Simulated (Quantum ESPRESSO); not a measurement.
# BaTiO3 (Pm-3m): zone-centre phonons, part 3 of 4

Aim: the zone-centre modes of BaTiO3 (Pm-3m).

Quantum ESPRESSO 7.5; DFT LDA, scalar-relativistic, plane waves, GBRV ultrasoft pseudopotentials.

So far. Step 6 (Zone-centre analysis): The rule also moves an optical mode by 0.3 cm⁻¹. Step 7 (The LO-TO splitting (1 0 0)): The field moves 3 modes; the highest of them now lies at 676 cm⁻¹, where the highest that moved away lay at 478.

## Step 8: Self-consistent run for the response, volume × 0.94

Bonds stiffen under compression, so frequencies follow the volume; the atoms are not relaxed anew.

scf.in reads:

```
 &control
    calculation='scf',
    prefix='x',
    outdir='./tmp',
    pseudo_dir='./pseudo',
    tprnfor=.true.,
    tstress=.true.,
 /
 &system
    ibrav=0,
    nat=5,
    ntyp=3,
    ecutwfc=55.0,
    ecutrho=440.0,
    occupations='fixed',
    nbnd=22,
 /
 &electrons
    conv_thr=1.0d-12,
    mixing_beta=0.7,
    electron_maxstep=100,
 /
ATOMIC_SPECIES
 Ba    137.3270  Ba.upf
 Ti     47.8670  Ti.upf
 O      15.9990  O.upf
CELL_PARAMETERS angstrom
     3.864878896    0.000000000    0.000000000
     0.000000000    3.864878896    0.000000000
     0.000000000    0.000000000    3.864878896
ATOMIC_POSITIONS crystal
 Ba     0.500000000   0.500000000   0.500000000
 Ti     0.000000000   0.000000000   0.000000000
 O      0.500000000   0.000000000   0.000000000
 O      0.000000000   0.500000000   0.000000000
 O      0.000000000   0.000000000   0.500000000
K_POINTS automatic
 8 8 8 0 0 0
```

Command:

```
$ OMP_NUM_THREADS=1 mpirun -n 4 pw.x -nk 4 -in scf.in > scf.out
```

The log of the run:

```text
[banners, grids, parts of the stress and lines that vanish by symmetry left out]
[banner, memory and clock lines left out]
Program PWSCF v.7.5

[...]
kinetic-energy cutoff     =      55.0000  Ry
     charge density cutoff     =     440.0000  Ry
     scf convergence threshold =      1.0E-12
[...]
Exchange-correlation= SLA  PZ   NOGX NOGC
                           (   1   1   0   0   0   0   0)
[...]
48 Sym. Ops., with inversion, found
[...]
number of k points=    35
[...]
End of self-consistent calculation
[...]
highest occupied, lowest unoccupied level (ev):    11.6029   13.5028
!    total energy              =    -287.19932310 Ry
[...]
convergence has been achieved in  16 iterations
[...]
atom    1 type  1   force =     0.00000000    0.00000000    0.00000000
     atom    2 type  2   force =     0.00000000    0.00000000    0.00000000
     atom    3 type  3   force =     0.00000000    0.00000000    0.00000000
     atom    4 type  3   force =     0.00000000    0.00000000    0.00000000
     atom    5 type  3   force =     0.00000000    0.00000000    0.00000000
     Total force =     0.000000     Total SCF correction =     0.000000
[...]
total   stress  (Ry/bohr**3)                   (kbar)     P=      137.62
[...]
XML data file, charge density, pseudopotentials, collected wavefunctions
```

The job ended after 22 s (4 MPI ranks of Arm Neoverse V1, shared host; 87 s of CPU time).

This step gave:

```
volume per atom   : 11.55 Å³
pressure          : 13.76 GPa
gap on the k-mesh : 1.900 eV
```

## Step 9: Linear response at Γ, volume × 0.94

It starts from a fresh copy of the ground state of step 8.

ph.in reads:

```
phonons
 &inputph
    prefix='x',
    outdir='./tmp',
    fildyn='s.dyn',
    tr2_ph=1.0d-18,
    epsil=.true.,
 /
0.000000000000 0.000000000000 0.000000000000
```

Command:

```
$ OMP_NUM_THREADS=1 mpirun -n 4 ph.x -nk 4 -in ph.in > ph.out
```

The log of the run:

```text
[banners, grids, parts of the stress and lines that vanish by symmetry left out]
[banner, memory and clock lines left out]
Program PHONON v.7.5

[...]
Exchange-correlation= PZ
                           (   1   1   0   0   0   0   0)
[...]
kinetic-energy cut-off    =      55.0000  Ry
     charge density cut-off    =     440.0000  Ry
     convergence threshold     =      1.0E-18
[...]
Exchange-correlation= PZ
                           (   1   1   0   0   0   0   0)
[...]
q = (   0.0000000   0.0000000   0.0000000 )
     49 Sym.Ops. (with q -> -q+G )
     G cutoff =  594.5145  (  60941 G-vectors)     FFT grid: ( 50, 50, 50)
     G cutoff =  297.2573  (  21559 G-vectors)  smooth grid: ( 36, 36, 36)
     number of k points=    35
[...]
Mode symmetry, O_h (m-3m)  point group:
[...]
Dielectric constant
[...]
End of electric fields calculation
          Dielectric constant in cartesian axis
          (       6.678175752       0.000000000       0.000000000 )
          (       0.000000000       6.678175752       0.000000000 )
          (       0.000000000       0.000000000       6.678175752 )
          Effective charges (d Force / dE) in cartesian axis without acoustic sum rule applied (asr)
           atom    1  Ba    Mean Z*:        2.83883
      Ex  (        2.83883        0.00000        0.00000 )
      Ey  (        0.00000        2.83883        0.00000 )
      Ez  (        0.00000        0.00000        2.83883 )
           atom    2  Ti    Mean Z*:        7.32611
      Ex  (        7.32611        0.00000        0.00000 )
      Ey  (        0.00000        7.32611        0.00000 )
      Ez  (        0.00000        0.00000        7.32611 )
           atom    3  O     Mean Z*:       -3.38805
      Ex  (       -5.74098        0.00000        0.00000 )
      Ey  (        0.00000       -2.21159        0.00000 )
      Ez  (        0.00000        0.00000       -2.21159 )
           atom    4  O     Mean Z*:       -3.38805
      Ex  (       -2.21159        0.00000        0.00000 )
      Ey  (        0.00000       -5.74098        0.00000 )
      Ez  (        0.00000        0.00000       -2.21159 )
           atom    5  O     Mean Z*:       -3.38805
      Ex  (       -2.21159        0.00000        0.00000 )
      Ey  (        0.00000       -2.21159        0.00000 )
      Ez  (        0.00000        0.00000       -5.74098 )
          Effective charges Sum: Mean:        0.00078
[...]
Effective charges (d Force / dE) in cartesian axis with asr applied:
           atom    1  Ba    Mean Z*:        2.83868
[...]
atom    2  Ti    Mean Z*:        7.32595
[...]
atom    3  O     Mean Z*:       -3.38821
[...]
atom    4  O     Mean Z*:       -3.38821
[...]
atom    5  O     Mean Z*:       -3.38821
[...]
Representation #   1 modes #   1   2   3
[...]
End of self-consistent calculation
     Convergence has been achieved
     Representation #   2 modes #   4   5   6
[...]
End of self-consistent calculation
     Convergence has been achieved
     Representation #   3 modes #   7   8   9
[...]
End of self-consistent calculation
     Convergence has been achieved
     Representation #   4 modes #  10  11  12
[...]
End of self-consistent calculation
     Convergence has been achieved
     Representation #   5 modes #  13  14  15
[...]
[... iterations left out ...]
      iter #   4   av.it.:  14.5
      thresh= 1.214E-07 alpha_mix =  0.700 |ddv_scf|^2 =  7.217E-15
```

Wall time 12 min (4 MPI ranks).

The run was cut off at its time limit.

## Step 10: Ground state, volume × 0.97

Edit scf.in of step 8 so:

```diff
@@ -27,5 +27,5 @@
 CELL_PARAMETERS angstrom
-     3.864878896    0.000000000    0.000000000
-     0.000000000    3.864878896    0.000000000
-     0.000000000    0.000000000    3.864878896
+     3.905564822    0.000000000    0.000000000
+     0.000000000    3.905564822    0.000000000
+     0.000000000    0.000000000    3.905564822
 ATOMIC_POSITIONS crystal
```

Command:

```
$ OMP_NUM_THREADS=1 mpirun -n 4 pw.x -nk 4 -in scf.in > scf.out
```

The log of the run:

```text
[banners, grids, parts of the stress and lines that vanish by symmetry left out]
[banner, memory and clock lines left out]
Program PWSCF v.7.5

[...]
kinetic-energy cutoff     =      55.0000  Ry
     charge density cutoff     =     440.0000  Ry
     scf convergence threshold =      1.0E-12
[...]
Exchange-correlation= SLA  PZ   NOGX NOGC
                           (   1   1   0   0   0   0   0)
[...]
48 Sym. Ops., with inversion, found
[...]
number of k points=    35
[...]
End of self-consistent calculation
[...]
highest occupied, lowest unoccupied level (ev):    11.1019   12.9551
!    total energy              =    -287.20787706 Ry
[...]
convergence has been achieved in  16 iterations
[...]
atom    1 type  1   force =     0.00000000    0.00000000    0.00000000
     atom    2 type  2   force =     0.00000000    0.00000000    0.00000000
     atom    3 type  3   force =     0.00000000    0.00000000    0.00000000
     atom    4 type  3   force =     0.00000000    0.00000000    0.00000000
     atom    5 type  3   force =     0.00000000    0.00000000    0.00000000
     Total force =     0.000000     Total SCF correction =     0.000000
[...]
total   stress  (Ry/bohr**3)                   (kbar)     P=       62.37
[...]
XML data file, charge density, pseudopotentials, collected wavefunctions
```

The job ended after 22 s (4 MPI ranks; 89 s of CPU time).

Read from the output:

```
volume per atom   : 11.91 Å³
pressure          : 6.237 GPa
gap on the k-mesh : 1.853 eV
```

## Step 11: Linear response at Γ, volume × 0.97

It starts from a fresh copy of the ground state of step 10.

ph.in is that of step 9.

Command:

```
$ OMP_NUM_THREADS=1 mpirun -n 4 ph.x -nk 4 -in ph.in > ph.out
```

The log of the run:

```text
[banners, grids, parts of the stress and lines that vanish by symmetry left out]
[banner, memory and clock lines left out]
Program PHONON v.7.5

[...]
Exchange-correlation= PZ
                           (   1   1   0   0   0   0   0)
[...]
kinetic-energy cut-off    =      55.0000  Ry
     charge density cut-off    =     440.0000  Ry
     convergence threshold     =      1.0E-18
[...]
Exchange-correlation= PZ
                           (   1   1   0   0   0   0   0)
[...]
q = (   0.0000000   0.0000000   0.0000000 )
     49 Sym.Ops. (with q -> -q+G )
     G cutoff =  607.0974  (  62669 G-vectors)     FFT grid: ( 50, 50, 50)
     G cutoff =  303.5487  (  22119 G-vectors)  smooth grid: ( 36, 36, 36)
     number of k points=    35
[...]
Mode symmetry, O_h (m-3m)  point group:
[...]
Dielectric constant
[...]
End of electric fields calculation
          Dielectric constant in cartesian axis
          (       6.706767792       0.000000000       0.000000000 )
          (       0.000000000       6.706767792       0.000000000 )
          (       0.000000000       0.000000000       6.706767792 )
          Effective charges (d Force / dE) in cartesian axis without acoustic sum rule applied (asr)
           atom    1  Ba    Mean Z*:        2.81200
      Ex  (        2.81200        0.00000        0.00000 )
      Ey  (        0.00000        2.81200        0.00000 )
      Ez  (        0.00000        0.00000        2.81200 )
           atom    2  Ti    Mean Z*:        7.34075
      Ex  (        7.34075        0.00000        0.00000 )
      Ey  (        0.00000        7.34075        0.00000 )
      Ez  (        0.00000        0.00000        7.34075 )
           atom    3  O     Mean Z*:       -3.38396
      Ex  (       -5.76660        0.00000        0.00000 )
      Ey  (        0.00000       -2.19264        0.00000 )
      Ez  (        0.00000        0.00000       -2.19264 )
           atom    4  O     Mean Z*:       -3.38396
      Ex  (       -2.19264        0.00000        0.00000 )
      Ey  (        0.00000       -5.76660        0.00000 )
      Ez  (        0.00000        0.00000       -2.19264 )
           atom    5  O     Mean Z*:       -3.38396
      Ex  (       -2.19264        0.00000        0.00000 )
      Ey  (        0.00000       -2.19264        0.00000 )
      Ez  (        0.00000        0.00000       -5.76660 )
          Effective charges Sum: Mean:        0.00088
[...]
Effective charges (d Force / dE) in cartesian axis with asr applied:
           atom    1  Ba    Mean Z*:        2.81183
[...]
atom    2  Ti    Mean Z*:        7.34057
[...]
atom    3  O     Mean Z*:       -3.38413
[...]
atom    4  O     Mean Z*:       -3.38413
[...]
atom    5  O     Mean Z*:       -3.38413
[...]
Representation #   1 modes #   1   2   3
[...]
End of self-consistent calculation
     Convergence has been achieved
     Representation #   2 modes #   4   5   6
[...]
End of self-consistent calculation
     Convergence has been achieved
     Representation #   3 modes #   7   8   9
[...]
End of self-consistent calculation
     Convergence has been achieved
     Representation #   4 modes #  10  11  12
[...]
End of self-consistent calculation
     Convergence has been achieved
     Representation #   5 modes #  13  14  15
[...]
[... iterations left out ...]
      iter #   4   av.it.:  14.7
      thresh= 1.177E-07 alpha_mix =  0.700 |ddv_scf|^2 =  6.717E-15
```

Wall time 13 min (4 MPI ranks).

The run was cut off at its time limit.

## Step 12: Self-consistent run for the response, volume × 1.03

Edit scf.in of step 10 so:

```diff
@@ -27,5 +27,5 @@
 CELL_PARAMETERS angstrom
-     3.905564822    0.000000000    0.000000000
-     0.000000000    3.905564822    0.000000000
-     0.000000000    0.000000000    3.905564822
+     3.984486385    0.000000000    0.000000000
+     0.000000000    3.984486385    0.000000000
+     0.000000000    0.000000000    3.984486385
 ATOMIC_POSITIONS crystal
```

Command:

```
$ OMP_NUM_THREADS=1 mpirun -n 4 pw.x -nk 4 -in scf.in > scf.out
```

The log of the run:

```text
[banners, grids, parts of the stress and lines that vanish by symmetry left out]
[banner, memory and clock lines left out]
Program PWSCF v.7.5

[...]
kinetic-energy cutoff     =      55.0000  Ry
     charge density cutoff     =     440.0000  Ry
     scf convergence threshold =      1.0E-12
[...]
Exchange-correlation= SLA  PZ   NOGX NOGC
                           (   1   1   0   0   0   0   0)
[...]
48 Sym. Ops., with inversion, found
[...]
number of k points=    35
[...]
End of self-consistent calculation
[...]
highest occupied, lowest unoccupied level (ev):    10.2061   11.9441
!    total energy              =    -287.20828386 Ry
[...]
convergence has been achieved in  17 iterations
[...]
atom    1 type  1   force =     0.00000000    0.00000000    0.00000000
     atom    2 type  2   force =     0.00000000    0.00000000    0.00000000
     atom    3 type  3   force =     0.00000000    0.00000000    0.00000000
     atom    4 type  3   force =     0.00000000    0.00000000    0.00000000
     atom    5 type  3   force =     0.00000000    0.00000000    0.00000000
     Total force =     0.000000     Total SCF correction =     0.000000
[...]
total   stress  (Ry/bohr**3)                   (kbar)     P=      -55.41
[...]
XML data file, charge density, pseudopotentials, collected wavefunctions
```

Run time: 26 s. Hardware: 4 MPI ranks; 1.7 min of CPU time.

This step gave:

| Item | Value |
| --- | --- |
| volume per atom | 12.65 Å³ |
| pressure | -5.541 GPa |
| gap on the k-mesh | 1.738 eV |

## Step 13: Zone-centre response, volume × 1.03

It starts from a fresh copy of the ground state of step 12.

ph.in is that of step 11.

Command:

```
$ OMP_NUM_THREADS=1 mpirun -n 4 ph.x -nk 4 -in ph.in > ph.out
```

The log of the run:

```text
[banners, grids, parts of the stress and lines that vanish by symmetry left out]
[banner, memory and clock lines left out]
Program PHONON v.7.5

[...]
Exchange-correlation= PZ
                           (   1   1   0   0   0   0   0)
[...]
kinetic-energy cut-off    =      55.0000  Ry
     charge density cut-off    =     440.0000  Ry
     convergence threshold     =      1.0E-18
[...]
Exchange-correlation= PZ
                           (   1   1   0   0   0   0   0)
[...]
q = (   0.0000000   0.0000000   0.0000000 )
     49 Sym.Ops. (with q -> -q+G )
     G cutoff =  631.8811  (  66539 G-vectors)     FFT grid: ( 54, 54, 54)
     G cutoff =  315.9406  (  23583 G-vectors)  smooth grid: ( 36, 36, 36)
     number of k points=    35
[...]
Mode symmetry, O_h (m-3m)  point group:
[...]
Dielectric constant
[...]
End of electric fields calculation
          Dielectric constant in cartesian axis
          (       6.791302909       0.000000000       0.000000000 )
          (       0.000000000       6.791302909       0.000000000 )
          (       0.000000000       0.000000000       6.791302909 )
          Effective charges (d Force / dE) in cartesian axis without acoustic sum rule applied (asr)
           atom    1  Ba    Mean Z*:        2.76517
      Ex  (        2.76517        0.00000        0.00000 )
      Ey  (        0.00000        2.76517        0.00000 )
      Ez  (        0.00000        0.00000        2.76517 )
           atom    2  Ti    Mean Z*:        7.38415
      Ex  (        7.38415        0.00000        0.00000 )
      Ey  (        0.00000        7.38415        0.00000 )
      Ez  (        0.00000        0.00000        7.38415 )
           atom    3  O     Mean Z*:       -3.38278
      Ex  (       -5.82854        0.00000        0.00000 )
      Ey  (        0.00000       -2.15990        0.00000 )
      Ez  (        0.00000        0.00000       -2.15990 )
           atom    4  O     Mean Z*:       -3.38278
      Ex  (       -2.15990        0.00000        0.00000 )
      Ey  (        0.00000       -5.82854        0.00000 )
      Ez  (        0.00000        0.00000       -2.15990 )
           atom    5  O     Mean Z*:       -3.38278
      Ex  (       -2.15990        0.00000        0.00000 )
      Ey  (        0.00000       -2.15990        0.00000 )
      Ez  (        0.00000        0.00000       -5.82854 )
          Effective charges Sum: Mean:        0.00100
[...]
Effective charges (d Force / dE) in cartesian axis with asr applied:
           atom    1  Ba    Mean Z*:        2.76497
[...]
atom    2  Ti    Mean Z*:        7.38395
[...]
atom    3  O     Mean Z*:       -3.38297
[...]
atom    4  O     Mean Z*:       -3.38297
[...]
atom    5  O     Mean Z*:       -3.38297
[...]
Representation #   1 modes #   1   2   3
[...]
End of self-consistent calculation
     Convergence has been achieved
     Representation #   2 modes #   4   5   6
[...]
End of self-consistent calculation
     Convergence has been achieved
     Representation #   3 modes #   7   8   9
[...]
End of self-consistent calculation
     Convergence has been achieved
     Representation #   4 modes #  10  11  12
[...]
End of self-consistent calculation
     Convergence has been achieved
     Representation #   5 modes #  13  14  15
[...]
[... iterations left out ...]
      iter #   6   av.it.:  14.8
      thresh= 7.921E-10 alpha_mix =  0.700 |ddv_scf|^2 =  1.057E-18
```

Run time: 14 min. Hardware: 4 MPI ranks.

The run was cut off at its time limit.

(Continued in part 4 of 4.)

[Host names and launcher messages were left out of these logs when they were recorded.]

[Logs are printed without paths, hosts, clocks, repeated set-up lines and the standing remarks that a program may print on its own settings, such as how far it seeks lower states.]

[Hosts, paths, dates, database ids (printed as entryN), source tags and the programs' standing remarks are cut or masked in the printed files.]
